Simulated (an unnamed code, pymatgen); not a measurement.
**Cd3Mo: calculated diffraction lines**

Space group I4/mmm (no. 139), a = 4.1788 Å, c = 8.9540 Å.

| site | atom | x | y | z |
| --- | --- | --- | --- | --- |
| 2b | Cd | 1/2 | 1/2 | 0 |
| 4d | Cd | 1/2 | 0 | 1/4 |
| 2a | Mo | 0 | 0 | 0 |

The structure is made up (other elements in a known structure type) and was relaxed with DFT (PBE) in that symmetry; it need not be stable.

Give the powder pattern for Cu Kα1 X-rays, λ = 1.54056 Å, 2θ from 0° to 85° (lines of intensity 0.5 or more; isotropic B of 0.47 Å² (Cd) and 0.51 Å² (Mo)).

| 2θ (°) | d (Å) | I | hkl |
| --- | --- | --- | --- |
| 36.401 | 2.4661 | 100.0 | 112 |
| 40.255 | 2.2385 | 18.6 | 004 |
| 43.266 | 2.0894 | 29.9 | 200 |
| 60.570 | 1.5274 | 20.1 | 204 |
| 62.848 | 1.4774 | 8.9 | 220 |
| 70.656 | 1.3321 | 12.1 | 116 |
| 74.857 | 1.2674 | 20.3 | 312 |
| 77.319 | 1.2331 | 9.2 | 224 |

The strongest lines are 112 at 36.40°, 200 at 43.27° and 312 at 74.86°. These are simulated lines (pymatgen; kinematic powder X-ray diffraction, neutral independent atoms without anomalous dispersion, Lorentz-polarisation factor of an unpolarised beam without monochromator).

Intensity goes as |F|² × multiplicity × Lorentz-polarisation factor, with F = Σ f exp(−B s²) × Σ exp 2πi(hx + ky + lz) over the elements, s = sin θ/λ (f in electrons):

| hkl | s (Å⁻¹) | Cd: f·T × phase sum | Mo: f·T × phase sum | abs F | m | LP | I |
| --- | --- | --- | --- | --- | --- | --- | --- |
| 112 | 0.203 | 38.05 × (6.00) | 32.38 × (2.00) | 293.0 | 8 | 17.8 | 100.0 |
| 312 | 0.395 | 26.69 × (6.00) | 23.00 × (2.00) | 206.2 | 16 | 3.6 | 20.3 |
| 224 | 0.405 | 26.17 × (6.00) | 22.58 × (2.00) | 202.2 | 8 | 3.4 | 9.2 |

For 112, |F| is 100 % of what all atoms in phase would give; for 224 it is 100 %.

Measured cost of the runs behind these results (Cd3Mo), all on 4 threads of Arm Neoverse V1, shared host:

| program | run | level | atoms | k-mesh | cutoff | wall time |
| --- | --- | --- | --- | --- | --- | --- |
| pymatgen | X-ray powder pattern | – | – | – | – | 1.6 s |
| unnamed code | cell relaxation | PBE | 4 | 9×9×9 | 420 eV | 19 s |

[A formula made up here can match a known compound.]
